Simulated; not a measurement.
# Stack of 1T-TaS2 under 1T-ZnBr2, unshifted in a perpendicular field, part 2 of 4

What dipole does a perpendicular field induce in the stack of 1T-TaS2 under 1T-ZnBr2, unshifted? A positive field points along +c.

Plane-wave DFT, PBEsol-D3(BJ), built-in PAW (the session's first sound run).

So far. Step 2 (Relaxation): The lattice constant a goes from 3.327 to 3.449 Å.

### Step 3. Single point, field 0, start network

A sawtooth potential applies the field, turning back in the middle of the vacuum. With the dipole correction the typed value is the field outside the slab. The induced dipole is small, so the SCF threshold is tight.

The cell differs from the one that the last finished run ended in (c 49.815 → 26.898 Å).

Contents of input.yaml:

```yaml
crystal:
  lattice:
    - [3.4489063475, 0.0, 0.0]
    - [-1.7244531738, 2.9868405122, 0.0]
    - [0.0, 0.0, 26.8978351404]
  atoms:
    - { symbol: S, position: [0.6666666667, 0.3333333333, 0.3345994186] }
    - { symbol: Ta, position: [0.0, 0.0, 0.3894986341] }
    - { symbol: S, position: [0.3333333333, 0.6666666667, 0.4441083937] }
    - { symbol: Br, position: [0.6666666667, 0.3333333333, 0.5492475407] }
    - { symbol: Zn, position: [0.0, 0.0, 0.607201783] }
    - { symbol: Br, position: [0.3333333333, 0.6666666667, 0.6654005814] }
kpoints:
  mp_grid: { grid: [18, 18, 1] }
  band_path:
    path: [[0, 0, 0], [0.5, 0, 0], [0.33333333, 0.33333333, 0], [0, 0, 0]]
    npoints: 16
hamiltonian:
  xc: pbesol
  dispersion: d3bj
scf:
  occupations: { method: fermi_dirac, width: 0.05 }
  convergence: { dr2_threshold: 1.0e-10 }
efield:
  axis: 3
  dipole_correction: true
  ramp_position: 0.97
  ramp_width: 0.06
  amplitude: 0
output:
  dos: { projected: true, e_range: [-6, 5] }
  bader: true
  write_potential: true
  write_density: true
  volumetric_format: npy
  elf: true
```

On the command line:

```sh
$ dft run input.yaml --threads 4 --pin off --max-ram 12288MiB --backend cpu --events-out ev --progress --plain --runs-dir out
```

Numbers of over 12 decimals in the logs are rounded to 6 here.

What it wrote:

```text
[...]
Crystal: 6 atoms, lattice volume = 277.084 Å³
Basis set: ecut = 420 eV, 5381 PW (Γ)
Bands: 32, of which v1, the nominal top of the filled ones, is band 26 counted from 1 (25 counted from 0)
Symmetry: 6 space group operations
[...]
k-points: 37 of 324 (time reversal used)
[...]
SCF iter   1: F=—  HF=-20337.005641 eV  |F-HF|=—  |Δ(HF+E_count)|=         —  Δρ=3.80e-3  dr2=1.06e-1  ethr=1.77e-3  p=0.002 e·Å  D=1.11e-3 V/Å  ΔV_dip=-0.03 eV  dr2_dipole=6.99e-3  V_vac-E_F(+/−)=5.50/5.53 eV  ⟨swp⟩=13.1  Hψ=7709  notcnv=0
efield: sawtooth ramp at fractional position 0.9700 (set: `efield.ramp_position`, or a place that a band, a saddle search or an elastic batch's reference lends), width 0.0600; the density the first Hamiltonian is built on has a dipole p = 0.002 e·Å; the dipole correction subtracts the counter field D = 1.11e-3 V/Å, which shifts the + side's vacuum level by -0.03 eV against the − side's; the planar-averaged density in the ramp window peaks in size at 1.9e-5 e/Å³
[...]
SCF iter   2: F=—  HF=-20337.014990 eV  |F-HF|=—  |Δ(HF+E_count)|=   9.35e-3  Δρ=3.28e-3  dr2=1.16e-1  ethr=2.08e-4  p=0.054 e·Å  D=3.53e-2 V/Å  ΔV_dip=-0.95 eV  dr2_dipole=2.43e-2  V_vac-E_F(+/−)=4.22/5.17 eV  ⟨swp⟩=3.4  Hψ=2499  notcnv=0  defer=40
[...]
SCF iter  13: F=-20336.988610 eV  HF=-20336.988610 eV  |F-HF|=5.46e-11  |Δ(HF+E_count)|=  1.46e-11  Δρ=4.61e-8  dr2=7.37e-12  ethr=1.00e-12  p=0.014 e·Å  D=9.19e-3 V/Å  ΔV_dip=-0.25 eV  dr2_dipole=7.14e-13  V_vac-E_F(+/−)=4.93/5.17 eV  ⟨swp⟩=1.4  Hψ=2631  notcnv=0
SCF 1 converged in 13 iterations: F = -20336.988610 eV  dr2 = 7.37e-12
[...]
NSCF: frozen V_eff on 49 k-points
efield: sawtooth ramp at fractional position 0.9700 (kept from the solve that this one continues, or follows in the run), width 0.0600; the density the first Hamiltonian is built on has a dipole p = 0.014 e·Å; the dipole correction subtracts the counter field D = 9.19e-3 V/Å, which shifts the + side's vacuum level by -0.25 eV against the − side's; the planar-averaged density in the ramp window peaks in size at 5.5e-6 e/Å³
[...]
SCF converged after 13 iterations
Free energy (F): -20336.988610 eV
[...]
Internal energy: -20336.975230 eV  (E = F + TS)
E sigma→0 (E₀):  -20336.981920 eV
Entropy (-TS):   -0.013379 eV (-2.230 meV/atom)
Fermi energy:    1.034770 eV
Dipole field:    D = 0.009188 V/Å  (p = 0.014069 e·Å, saw-weighted, corrected)
Work function:   Φ+ = 4.9256 eV   Φ− = 5.1728 eV
Levels:          The Fermi level and band energies are counted from a zero that moves with the ramp; work functions are not
[...]
--- Band table (eV; the first three rows and the last of 37) ---
  k-point 0: bands = [... 22 lower, -0.2538, 0.0407, 0.0407, 0.9693, 0.9693, 1.7193, 3.7573, 5.0343, ... 2 higher]
  k-point 1: bands = [... 22 lower, -0.3281, -0.2802, -0.1445, 1.0696, 1.1863, 1.8304, 3.8880, 4.8398, ... 2 higher]
  k-point 2: bands = [... 22 lower, -0.6625, -0.5308, -0.2891, 1.0616, 1.5878, 2.1105, 4.1010, 4.6090, ... 2 higher]
  k-point 36: bands = [... 22 lower, -2.3309, -1.6940, -1.5484, 1.9716, 2.6540, 2.6845, 3.5250, 5.1425, ... 2 higher]
--- Bader charges: 6 sites ---
  site symbol  charge [e]  shift [e]
     0      S     -0.9156     0.0026
     1     Ta      1.8302     0.0052
     2      S     -0.9253     0.0026
     3     Br     -0.4622     0.0005
     4     Zn      0.9491     0.0011
     5     Br     -0.4764     0.0005
  estimated error of the sums over rays = 5.0e-4 e
```

Wall time 31 s (4 threads of Arm Neoverse V1, shared host); peak memory 0.8 GiB; 2 min of CPU time.

Numbers from this step:

| Item | Value |
| --- | --- |
| energy at zero smearing | -20336.9819 eV |
| work function, upper face | 4.926 eV |
| work function, lower face | 5.173 eV |
| dipole along the normal | 0.01407 e·Å |
| step between the vacuum levels | -0.2472 eV |

Running mean over a fixed 2.5 Å (it still follows the layers) of the planar mean; the ramp of the sawtooth is left out. The electron's electrostatic potential energy less the Fermi level by z:

z (Å), electron's electrostatic potential energy less the Fermi level (eV) and a bar from the least value:
```
      3.5        5.2 ##############################
      4.0        5.2 ##############################
      4.5        5.2 ##############################
      5.0        5.2 ##############################
      5.5        5.2 ##############################
      6.0        5.2 ##############################
      6.5        5.1 ##############################
      7.0        4.6 #############################
      7.5        3.0 ##########################
      8.0        0.7 #####################
      8.5       -1.8 ################
      9.0       -4.9 ##########
      9.5       -8.5 ###
     10.0      -10.0 
     10.5      -10.2 
     11.0      -10.0 
     11.5       -8.3 ####
     12.0       -4.7 ###########
     12.5       -1.9 ################
     13.0       -0.5 ###################
     13.5       -1.1 ##################
     14.0       -2.8 ##############
     14.5       -4.4 ###########
     15.0       -6.4 #######
     15.5       -7.8 #####
     16.0       -6.8 ######
     16.5       -6.5 #######
     17.0       -7.6 #####
     17.5       -7.0 ######
     18.0       -4.9 ##########
     18.5       -3.1 ##############
     19.0       -0.5 ###################
     19.5        2.7 #########################
     20.0        4.5 #############################
     20.5        4.8 #############################
     21.0        4.9 #############################
     21.5        4.9 ##############################
     22.0        4.9 ##############################
     22.5        4.9 ##############################
     23.0        4.9 ##############################
     23.5        4.9 ##############################
```

The density of states has structure finer than the step of the table below, so its rows give means over 0.2 eV, whole bins alone (the curve runs from -6 to 1.99 eV). Peaks (eV: height): -5.39: 6.82, -5.09: 6.89, -4.46: 9.24, -4.32: 8.88, -4.04: 24.2, -2.80: 8.87, -2.42: 9.59.

The density of states by energy, zero at the Fermi level; means over each step:

```
energy (eV)  density of states (states/eV a cell)
       -5.8                                  3.02
       -5.6                                  3.21
       -5.4                                  4.90
       -5.2                                  3.33
       -5.0                                  4.94
       -4.8                                  2.85
       -4.6                                  2.25
       -4.4                                  6.36
       -4.2                                  3.47
       -4.0                                  9.85
       -3.8                                  6.49
       -3.6                                  5.06
       -3.4                                  3.80
       -3.2                                  3.86
       -3.0                                  5.01
       -2.8                                  5.40
       -2.6                                  5.76
       -2.4                                  7.71
       -2.2                                  4.87
       -2.0                                  3.91
       -1.8                                  4.55
       -1.6                                  2.63
       -1.4                                  1.49
       -1.2                                 0.325
       -1.0                                0.0581
       -0.8                                 0.696
       -0.6                                 0.974
       -0.4                                  1.08
       -0.2                                  1.27
        0.0                                  1.95
        0.2                                  1.98
        0.4                                  1.08
        0.6                                  1.26
        0.8                                  1.48
        1.0                                  1.40
        1.2                                  1.63
        1.4                                  1.92
        1.6                                  2.33
        1.8                                  3.28
```

Projected DOS per atom over height of the atomic layer and energy from the Fermi level. Layers: S Ta S Br Zn Br from below.

Ten even steps from '0' (0.00 states/eV) to '9' (1.89 states/eV), each cell a mean:
```
191010
171000
141000
140000
040000
171000
040000
020000
000000
101203
303606
414706
525919
514607
312506
645405
898505
445506
322202
646202
344313
222203
```
Columns: height of the atomic layer (Å) from 9 to 17.9 (not evenly spaced); rows upwards: energy from the Fermi level (eV) from -5.96 to 1.96.

Electronic bands along the path, in eV, zero at the Fermi level:

```
  point  band 22  band 23  band 24  band 25  band 26  band 27  band 28  band 29
      Γ    -1.29    -1.29    -0.99    -0.99    -0.07    -0.07     0.68     2.72
halfway    -2.50    -2.21    -1.86    -1.55    -0.44     1.42     1.76     3.11
      M    -2.81    -2.40    -2.23    -1.81    -0.92     1.84     2.05     2.46
halfway    -3.52    -3.01    -2.46    -2.42     0.13     1.89     2.04     2.38
      K    -3.51    -3.37    -2.73    -2.58     0.94     1.62     1.65     2.49
halfway    -3.04    -2.50    -2.14    -1.86     0.31     0.83     2.19     3.08
      Γ    -1.29    -1.29    -0.99    -0.99    -0.07    -0.07     0.68     2.72
```

ELF in the ca plane at fractional y = 0.000, with atoms of Ta and Zn within 0.2 Å of it. It is the smooth field of the valence electrons, not physical close to the nuclei.

Ten even steps from '0' (0.00) to '9' (0.84), each cell a mean:
```
00011158467211000000111000111000000000000000
00234326774244200013332111123321000000000000
13577742223677520157864211367875310000000000
35789874236898730389996312589998520000000000
36899875346899730389997312589998521000000000
24688863124788620278985211479987410000000000
01356533542465310135642111245653100000000000
00122248786222100001221100112110000000000000
00011167147311000000011000111000000000000000
```
Columns run along c (16.0 Å, from fractional 0.28 to 0.88 of the cell), rows up along a (3.4 Å). Atoms in or near the plane, at fractional coordinates: Ta at (0.39, 0.00), Zn at (0.61, 0.00).

Valence density in the ca plane at fractional y = 0.000, with atoms of Ta and Zn within 0.2 Å of it. It is the smooth field of the valence electrons, not physical close to the nuclei.

Values in e/Å³, 5 rows by 16 columns, each cell a mean:
```
 0  0  0  0  1  3  0  0  0  0  2  5  0  0  0  0
 0  0  0  0  0  0  0  0  0  0  0  0  0  0  0  0
 0  0  0  0  0  0  0  0  0  0  0  0  0  0  0  0
 0  0  0  0  0  1  0  0  0  0  0  0  0  0  0  0
 0  0  0  0  2  4  1  0  0  0  4 10  0  0  0  0
```
Columns run along c (16.0 Å, from fractional 0.20 to 0.79 of the cell), rows up along a (3.4 Å). Atoms in or near the plane, at fractional coordinates: Ta at (0.39, 0.00), Zn at (0.61, 0.00).

Electrostatic potential energy in the ca plane at fractional y = 0.000, with atoms of Ta and Zn within 0.2 Å of it. With pseudopotentials it is smooth inside the atoms' cores, unlike the true potential.

Ten even steps from '0' (-43 eV) to '9' (6 eV), each cell a mean:
```
99999730001689999999985100379999999999999999
99999862114789999999997433689999999999999999
99998887667889999999888878888899999999999999
99988888888888999998888999988889999999999999
99988888888888999998788999988889999999999999
99998888778888999998888888988899999999999999
99999875346889999999998756889999999999999999
99999840002689999999986312589999999999999999
99999730001589999999985100379999999999999999
```
Columns run along c (16.0 Å, from fractional 0.28 to 0.88 of the cell; values clipped at the 3rd and 97th percentile), rows up along a (3.4 Å). Atoms in or near the plane, at fractional coordinates: Ta at (0.39, 0.00), Zn at (0.61, 0.00).

The work function of the upper face is 4.93 eV.

### Step 4. Atoms held, field 0.1 V/Å

input.yaml, as its differences from that of step 3:

```diff
@@ -26,8 +26,6 @@
   dipole_correction: true
-  ramp_position: 0.97
-  ramp_width: 0.06
-  amplitude: 0
+  ramp_position: 0.9591
+  ramp_width: 0.0874
+  amplitude: 0.1
 output:
-  dos: { projected: true, e_range: [-6, 5] }
-  bader: true
   write_potential: true
@@ -35,2 +33 @@
   volumetric_format: npy
-  elf: true
```

What it wrote:

```text
[...]
Crystal: 6 atoms, lattice volume = 277.084 Å³
Basis set: ecut = 420 eV, 5381 PW (Γ)
Bands: 32, of which v1, the nominal top of the filled ones, is band 26 counted from 1 (25 counted from 0)
Symmetry: 6 space group operations
[...]
k-points: 37 of 324 (time reversal used)
[...]
k-point 0: bands = [... 22 lower, -0.2096, -0.0111, -0.0111, 0.9145, 0.9145, 1.6652, 3.8138, 4.9791, ... 2 higher]
  k-point 1: bands = [... 22 lower, -0.3427, -0.2629, -0.1689, 1.0147, 1.1314, 1.7762, 3.9441, 4.7843, ... 2 higher]
  k-point 2: bands = [... 22 lower, -0.6759, -0.5759, -0.2483, 1.0067, 1.5328, 2.0557, 4.1296, 4.5814, ... 2 higher]
  k-point 36: bands = [... 22 lower, -2.3856, -1.6614, -1.5073, 1.9171, 2.5997, 2.6289, 3.5666, 5.1047, ... 2 higher]
[key lines of the parts left out:]
SCF converged after 14 iterations
Free energy (F): -20336.992793 eV
Fermi energy:    0.979915 eV
Dipole field:    D = 0.045457 V/Å  (p = 0.069607 e·Å, saw-weighted, corrected)
```

Elapsed: 19 s, on 4 threads; peak memory 0.77 GiB; 75 s of CPU time.

The dipole is 0.0696 e·Å, 0.0555 e·Å from its value without field.

### Step 5. Single point, field -0.1 V/Å

input.yaml, as its differences from that of step 4:

```diff
@@ -28,3 +28,3 @@
   ramp_width: 0.0874
-  amplitude: 0.1
+  amplitude: -0.1
 output:
```

What it wrote:

```text
[...]
Crystal: 6 atoms, lattice volume = 277.084 Å³
Basis set: ecut = 420 eV, 5381 PW (Γ)
Bands: 32, of which v1, the nominal top of the filled ones, is band 26 counted from 1 (25 counted from 0)
Symmetry: 6 space group operations
[...]
k-points: 37 of 324 (time reversal used)
[...]
k-point 0: bands = [... 22 lower, -0.2971, 0.0951, 0.0951, 1.0252, 1.0252, 1.7741, 3.6978, 5.0906, ... 2 higher]
  k-point 1: bands = [... 22 lower, -0.3162, -0.2840, -0.0976, 1.1255, 1.2423, 1.8853, 3.8284, 4.8951, ... 2 higher]
  k-point 2: bands = [... 22 lower, -0.6389, -0.4879, -0.3226, 1.1175, 1.6439, 2.1661, 4.0607, 4.6437, ... 2 higher]
  k-point 36: bands = [... 22 lower, -2.2750, -1.7255, -1.5868, 2.0271, 2.7092, 2.7412, 3.4838, 5.1798, ... 2 higher]
[key lines of the parts left out:]
SCF converged after 14 iterations
Free energy (F): -20336.989978 eV
Fermi energy:    1.090653 eV
Dipole field:    D = -0.027064 V/Å  (p = -0.041442 e·Å, saw-weighted, corrected)
```

Elapsed: 19 s, on 4 threads; peak memory 0.77 GiB.

The dipole is -0.0414 e·Å, -0.0555 e·Å from its value without field.

### Step 6. Atoms held, field 0.2 V/Å

input.yaml, as its differences from that of step 5:

```diff
@@ -28,3 +28,3 @@
   ramp_width: 0.0874
-  amplitude: -0.1
+  amplitude: 0.2
 output:
```

What it wrote:

```text
[...]
Crystal: 6 atoms, lattice volume = 277.084 Å³
Basis set: ecut = 420 eV, 5381 PW (Γ)
Bands: 32, of which v1, the nominal top of the filled ones, is band 26 counted from 1 (25 counted from 0)
Symmetry: 6 space group operations
[...]
k-points: 37 of 324 (time reversal used)
[...]
k-point 0: bands = [... 22 lower, -0.1706, -0.0584, -0.0584, 0.8587, 0.8587, 1.6099, 3.8659, 4.9227, ... 2 higher]
  k-point 1: bands = [... 22 lower, -0.3178, -0.2891, -0.1501, 0.9588, 1.0755, 1.7207, 3.9952, 4.7257, ... 2 higher]
  k-point 2: bands = [... 22 lower, -0.6788, -0.6183, -0.2057, 0.9508, 1.4768, 1.9996, 4.1425, 4.5617, ... 2 higher]
  k-point 36: bands = [... 22 lower, -2.4410, -1.6298, -1.4660, 1.8616, 2.5444, 2.5721, 3.6065, 5.0644, ... 2 higher]
[key lines of the parts left out:]
SCF converged after 14 iterations
Free energy (F): -20337.002533 eV
Fermi energy:    0.924084 eV
Dipole field:    D = 0.081754 V/Å  (p = 0.125186 e·Å, saw-weighted, corrected)
```

Elapsed: 20 s, on 4 threads; peak memory 0.77 GiB; 77 s of CPU time.

The dipole is 0.125 e·Å, 0.111 e·Å from its value without field.

### Step 7. Single point, field -0.2 V/Å

input.yaml, as its differences from that of step 6:

```diff
@@ -28,3 +28,3 @@
   ramp_width: 0.0874
-  amplitude: 0.2
+  amplitude: -0.2
 output:
```

What it wrote:

```text
[...]
Crystal: 6 atoms, lattice volume = 277.084 Å³
Basis set: ecut = 420 eV, 5381 PW (Γ)
Bands: 32, of which v1, the nominal top of the filled ones, is band 26 counted from 1 (25 counted from 0)
Symmetry: 6 space group operations
[...]
k-points: 37 of 324 (time reversal used)
[...]
k-point 0: bands = [... 22 lower, -0.3405, 0.1491, 0.1491, 1.0799, 1.0799, 1.8274, 3.6318, 5.0291, ... 2 higher]
  k-point 1: bands = [... 22 lower, -0.3571, -0.2336, -0.0465, 1.1803, 1.2971, 1.9388, 3.7617, 4.9442, ... 2 higher]
  k-point 2: bands = [... 22 lower, -0.6095, -0.4621, -0.3392, 1.1723, 1.6987, 2.2201, 4.0072, 4.6787, ... 2 higher]
  k-point 36: bands = [... 22 lower, -2.2202, -1.7576, -1.6241, 2.0814, 2.7632, 2.7966, 3.4410, 5.2140, ... 2 higher]
[key lines of the parts left out:]
SCF converged after 14 iterations
Free energy (F): -20336.996897 eV
Fermi energy:    1.145387 eV
Dipole field:    D = -0.063305 V/Å  (p = -0.096937 e·Å, saw-weighted, corrected)
```

It took 19 s on 4 threads; peak memory 0.77 GiB.

The dipole is -0.0969 e·Å, -0.111 e·Å from its value without field.

### Step 8. Atoms held, field 0.35 V/Å

input.yaml, as its differences from that of step 7:

```diff
@@ -26,6 +26,8 @@
   dipole_correction: true
-  ramp_position: 0.9591
-  ramp_width: 0.0874
-  amplitude: -0.2
+  ramp_position: 0.9373
+  ramp_width: 0.1309
+  amplitude: 0.35
 output:
+  dos: { projected: true, e_range: [-6, 5] }
+  bader: true
   write_potential: true
@@ -33 +35,2 @@
   volumetric_format: npy
+  elf: true
```

What it wrote:

```text
[...]
Crystal: 6 atoms, lattice volume = 277.084 Å³
Basis set: ecut = 420 eV, 5381 PW (Γ)
Bands: 32, of which v1, the nominal top of the filled ones, is band 26 counted from 1 (25 counted from 0)
Symmetry: 6 space group operations
[...]
k-points: 37 of 324 (time reversal used)
[...]
k-point 36: bands = [... 22 lower, -2.5238, -1.5831, -1.4028, 1.7780, 2.4612, 2.4868, 3.6644, 4.9821, ... 2 higher]
--- Bader charges: 6 sites ---
  site symbol  charge [e]  shift [e]
     0      S     -0.9320     0.0026
     1     Ta      1.8294     0.0052
     2      S     -0.9159     0.0026
     3     Br     -0.4680     0.0005
     4     Zn      0.9494     0.0011
     5     Br     -0.4630     0.0005
  estimated error of the sums over rays = 5.2e-4 e
[key lines of the parts left out:]
SCF converged after 15 iterations
Free energy (F): -20337.027571 eV
Fermi energy:    0.840247 eV
Dipole field:    D = 0.136284 V/Å  (p = 0.208686 e·Å, saw-weighted, corrected)
```

Wall time 32 s (4 threads); peak memory 0.78 GiB; 2.1 min of CPU time.

The dipole is 0.209 e·Å, 0.195 e·Å from its value without field.

[end of part 2 of 4]

[Logs are printed without paths, hosts, clocks, repeated set-up lines and the standing remarks that a program may print on its own settings, such as how far it seeks lower states.]

[Hosts, paths, dates, database ids (printed as entryN), source tags and the programs' standing remarks are cut or masked in the printed files.]

[Maps of the electrostatic potential energy from the program leave out the sawtooth potential of an applied field or a dipole correction, so their vacuum need not be flat; planar profiles and work functions include it.]

[The density of states shown here was stored with 400 of the rows of the run's finer table, so its peaks can read low, often by over a quarter, or be missed, and its means over a window can be off by a tenth or more.]
